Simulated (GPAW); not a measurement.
**TiSe2 (2H monolayer): sheet polarisability**

Aim: the sheet polarisability of TiSe2 (2H monolayer), with and without local fields.

Main program and level: GPAW 26.7.0; LDA and many-body steps on it, plane waves.

Report form: the programs' logs are mostly left out.

### Step 1. The starting structure

The cell holds 3 atoms: 1 Ti and 2 Se. Cell: a = 3.392 Å, b = 3.392 Å, c = 14.600 Å, α = 90.0°, β = 90.0°, γ = 120.0°. Vacuum lies along c.

Structure file:

```cif
data_structure
_symmetry_space_group_name_H-M 'P 1'
_symmetry_Int_Tables_number 1
_cell_length_a 3.3924
_cell_length_b 3.3924
_cell_length_c 14.6000
_cell_angle_alpha 90.000
_cell_angle_beta 90.000
_cell_angle_gamma 120.000
_cell_volume 145.51
loop_
_atom_site_label
_atom_site_type_symbol
_atom_site_fract_x
_atom_site_fract_y
_atom_site_fract_z
_atom_site_occupancy
Ti1 Ti 0.33333 0.66667 0.50000 1
Se2 Se 0.66667 0.33333 0.60981 1
Se3 Se 0.66667 0.33333 0.39019 1
```

The structure was relaxed with LDA. The runs that relaxed it are not among those shown.

### Step 2. Empty states on the mesh, 18×18×1 mesh, 76 bands

This step: GPAW 26.7.0; DFT, LDA, plane waves, PAW.

The sums over transitions need many empty states on a uniform mesh; this step solves for them.

Contents of run.py:

```python
import json
import numpy as np
from gpaw.mpi import world
from gpaw import GPAW

calc = GPAW('gs.gpw').fixed_density(kpts={'size': (18, 18, 1), 'gamma': True},
    nbands=88,
    convergence={'bands': 76},
    txt='nscf.txt')
calc.write('full.gpw', mode='all')
res = {}
kpts = calc.get_ibz_k_points()
res['kpts'] = kpts
res['eigenvalues'] = [calc.get_eigenvalues(kpt=k) for k in range(len(kpts))]
res['n_electrons'] = calc.get_number_of_electrons()

if world.rank == 0:
    with open('result.json', 'w') as f:
        json.dump(res, f, default=lambda x: x.tolist())
```

Started as:

```
$ mpirun -n 8 gpaw python run.py
```

Run time: 38 s. Hardware: 8 MPI ranks of Arm Neoverse V1, shared host; peak memory 1.7 GiB.

Numbers from this step:

| Item | Value |
| --- | --- |
| gap | 0.3635 eV |
| k of the valence top | 0, 0, 0 |
| k of the conduction bottom | 0.3889, 0, 0 |
| least direct gap | 0.6787 eV |
| k points computed | 37 |
| lowest point of the top converged band, above the valence top | 31.35 eV |

On this mesh the gap is 0.364 eV.

### Step 3. RPA response

The response function is computed on a frequency grid, with local fields up to the given cutoff.

This step: linear response, RPA, on LDA, plane waves, PAW.

Contents of run.py:

```python
import json
import numpy as np
from gpaw.mpi import world
from gpaw.response.df import DielectricFunction

df = DielectricFunction('full.gpw',
    ecut=50,
    nbands=76,
    eta=0.2,
    frequencies={'type': 'nonlinear', 'domega0': 0.05, 'omega2': 10.0},
    intraband=False,
    truncation='2D',
    txt='df.txt')
res = {'optical': {}, 'eels': []}
for d in 'x':
    y0, y = df.get_polarizability(direction=d, xc='RPA', filename=None)
    res['optical'][d] = [y0.real, y0.imag, y.real, y.imag]
res['w'] = df.get_frequencies()
for q_c in [[0.0555555556, 0, 0], [0.2222222222, 0, 0], [0.5, 0, 0], [0.7777777778, 0, 0], [1.2222222222, 0, 0]]:
    res['eels'].append(df.get_eels_spectrum(q_c=q_c, xc='RPA', filename=None))

if world.rank == 0:
    with open('result.json', 'w') as f:
        json.dump(res, f, default=lambda x: x.tolist())
```

Started as:

```
$ mpirun -n 8 gpaw python run.py
```

Run time: 50 s. Hardware: 8 MPI ranks; peak memory 3.7 GiB.

This step gave:

| Quantity | Value |
| --- | --- |
| static polarisability of the sheet (Å) | 10.84 |
| the same without local fields | 11.60 |

The static value is 10.84.

The Im polarisability of the sheet has structure finer than the step of the table below, so its rows give means over 2 eV, whole bins alone (the curve runs from 0 to 39.8 eV). Peaks (eV: height): xx, no local fields 0.8: 8.83, 3.4: 9.74, 9.0: 2.97; xx, local fields 0.8: 8.31, 3.4: 8.72, 9.2: 2.43.

RPA, broadening 0.2 eV. Im polarisability of the sheet against photon energy; means over each step:

```csv
photon energy (eV),"xx, no local fields (Å)","xx, local fields (Å)"
2,3.47,3.33
4,6.73,6.17
6,2.20,2.18
8,1.82,1.57
10,2.30,1.90
12,1.32,1.07
14,0.768,0.709
16,0.468,0.501
18,0.226,0.366
20,0.143,0.241
22,0.0962,0.158
24,0.0715,0.119
26,0.0560,0.0965
28,0.0455,0.0846
30,0.0377,0.0746
32,0.0581,0.0768
34,0.231,0.0919
36,0.415,0.0587
38,0.0425,0.0745
```

### Step 4. RPA response, local-field cutoff (18×18×1 mesh, 76 bands, screening to 5 eV, broadening 0.2 eV)

run.py: that of step 3 with these lines changed.

```diff
@@ -6,3 +6,3 @@
 df = DielectricFunction('full.gpw',
-    ecut=50,
+    ecut=5,
     nbands=76,
@@ -18,3 +18,3 @@
 res['w'] = df.get_frequencies()
-for q_c in [[0.0555555556, 0, 0], [0.2222222222, 0, 0], [0.5, 0, 0], [0.7777777778, 0, 0], [1.2222222222, 0, 0]]:
+for q_c in [[0.5, 0, 0]]:
     res['eels'].append(df.get_eels_spectrum(q_c=q_c, xc='RPA', filename=None))
```

Started as:

```
$ mpirun -n 8 gpaw python run.py
```

Run time: 12 s. Hardware: 8 MPI ranks; peak memory 2.2 GiB.

This step gave:

```
static polarisability of the sheet (Å) : 11.60
the same without local fields          : 11.60
```

The static value is 11.60.

### Step 5. RPA response, fewer bands (18×18×1 mesh, 17 bands, screening to 50 eV, broadening 0.2 eV)

run.py: that of step 4 with these lines changed.

```diff
@@ -6,4 +6,4 @@
 df = DielectricFunction('full.gpw',
-    ecut=5,
-    nbands=76,
+    ecut=50,
+    nbands=17,
     eta=0.2,
@@ -18,3 +18,3 @@
 res['w'] = df.get_frequencies()
-for q_c in [[0.5, 0, 0]]:
+for q_c in []:
     res['eels'].append(df.get_eels_spectrum(q_c=q_c, xc='RPA', filename=None))
```

Started as:

```
$ mpirun -n 8 gpaw python run.py
```

Run time: 4.9 s. Hardware: 8 MPI ranks; peak memory 2.6 GiB; 38 s of CPU time.

This step gave:

```
static polarisability of the sheet (Å) : 10.24
the same without local fields          : 10.74
```

### Step 6. RPA response, scissors (18×18×1 mesh, 76 bands, screening to 50 eV, broadening 0.2 eV)

run.py: that of step 5 with these lines changed.

```diff
@@ -7,3 +7,3 @@
     ecut=50,
-    nbands=17,
+    nbands=76,
     eta=0.2,
@@ -12,2 +12,3 @@
     truncation='2D',
+    eshift=1.5,
     txt='df.txt')
```

Started as:

```
$ mpirun -n 8 gpaw python run.py
```

Elapsed: 8.5 s, on 8 MPI ranks; peak memory 3.1 GiB; 67 s of CPU time.

This step gave:

* static polarisability of the sheet (Å): 5.696
* the same without local fields: 6.050

The static value is 5.70.

The Im polarisability of the sheet has structure finer than the step of the table below, so its rows give means over 1 eV, whole bins alone (the curve runs from 0 to 39.8 eV). Peaks (eV: height): xx, no local fields 2.2: 9.56, 5.0: 9.64, 10.6: 2.94; xx, local fields 2.2: 9.03, 5.0: 8.68, 10.6: 2.44.

RPA, broadening 0.2 eV. Im polarisability of the sheet against photon energy; means over each step:

```csv
photon energy (eV),"xx, no local fields (Å)","xx, local fields (Å)"
1,0.402,0.379
2,5.14,4.86
3,4.23,4.14
4,3.00,2.86
5,8.43,7.71
6,5.02,4.68
7,3.18,3.15
8,1.26,1.26
9,1.32,1.24
10,2.33,1.93
11,2.65,2.22
12,1.95,1.60
13,1.48,1.19
14,1.18,0.981
15,0.866,0.818
16,0.676,0.624
17,0.564,0.496
18,0.376,0.528
19,0.251,0.412
20,0.205,0.342
21,0.162,0.288
22,0.125,0.211
23,0.105,0.176
24,0.0888,0.150
25,0.0787,0.133
26,0.0657,0.114
27,0.0610,0.106
28,0.0522,0.0946
29,0.0483,0.0901
30,0.0437,0.0859
31,0.0400,0.0816
32,0.0363,0.0738
33,0.0393,0.0730
34,0.0803,0.0872
35,0.265,0.105
36,0.201,0.0848
37,0.574,0.0694
38,0.248,0.0511
39,0.0592,0.0403
```

### Step 7. RPA response, no empty band (18×18×1 mesh, 12 bands, screening to 30 eV, broadening 0.2 eV)

run.py: that of step 6 with these lines changed.

```diff
@@ -6,4 +6,4 @@
 df = DielectricFunction('full.gpw',
-    ecut=50,
-    nbands=76,
+    ecut=30,
+    nbands=12,
     eta=0.2,
@@ -12,3 +12,2 @@
     truncation='2D',
-    eshift=1.5,
     txt='df.txt')
```

Started as:

```
$ mpirun -n 8 gpaw python run.py
```

Wall time 4.2 s (8 MPI ranks); peak memory 1.3 GiB.

This step gave:

```
static polarisability of the sheet (Å) : 0
the same without local fields          : 0
```

The run ended normally, though the input holds a fault or crude settings.

The fault put into this input: no empty band.

### Step 8. The runs together

Times are wall times on 8 MPI ranks of Arm Neoverse V1, shared host, good to a factor of about two.

The polarisability of a sheet is α = (ε − 1) L / 4π, with L the height of the cell, and does not depend on L.

```csv
run,static polarisability (Å),without local fields,time
RPA response,10.84,11.60,50 s
"RPA response, local-field cutoff (18×18×1 mesh, 76 bands, screening to 5 eV, broadening 0.2 eV)",11.60,11.60,12 s
"RPA response, fewer bands (18×18×1 mesh, 17 bands, screening to 50 eV, broadening 0.2 eV)",10.24,10.74,4.9 s
"RPA response, scissors (18×18×1 mesh, 76 bands, screening to 50 eV, broadening 0.2 eV)",5.70,6.05,8.5 s
```

### Step 9. Results

- RPA response: static polarisability (Å) 10.84
- RPA response, local-field cutoff (18×18×1 mesh, 76 bands, screening to 5 eV, broadening 0.2 eV): static polarisability (Å) 11.60
- RPA response, fewer bands (18×18×1 mesh, 17 bands, screening to 50 eV, broadening 0.2 eV): static polarisability (Å) 10.24
- RPA response, scissors (18×18×1 mesh, 76 bands, screening to 50 eV, broadening 0.2 eV): static polarisability (Å) 5.70

**Reading.** In the optical limit the electronic static polarisability (Å) is 10.84, against 11.60 without local fields. RPA response, local-field cutoff (18×18×1 mesh, 76 bands, screening to 5 eV, broadening 0.2 eV): static polarisability (Å) = 11.60. RPA response, fewer bands (18×18×1 mesh, 17 bands, screening to 50 eV, broadening 0.2 eV): static polarisability (Å) = 10.24. RPA response, scissors (18×18×1 mesh, 76 bands, screening to 50 eV, broadening 0.2 eV): static polarisability (Å) = 5.70. ε(0) converges slowly with a Γ-centred mesh, and this one is not shown settled. Unless a shift is named, the levels are those of the density functional, and only a kernel with a long-range part can bind an exciton.

[Paths, hosts, dates, memory and timing lines, banners, echoed tables and standing remarks are left out of the program output.]

[Logs are printed without paths, hosts, clocks, repeated set-up lines and the standing remarks that a program may print on its own settings, such as how far it seeks lower states.]

[Runs of the session that timed out or met a known fault of the program may be left out.]

[Hosts, paths, dates, database ids (printed as entryN), source tags and the programs' standing remarks are cut or masked in the printed files.]
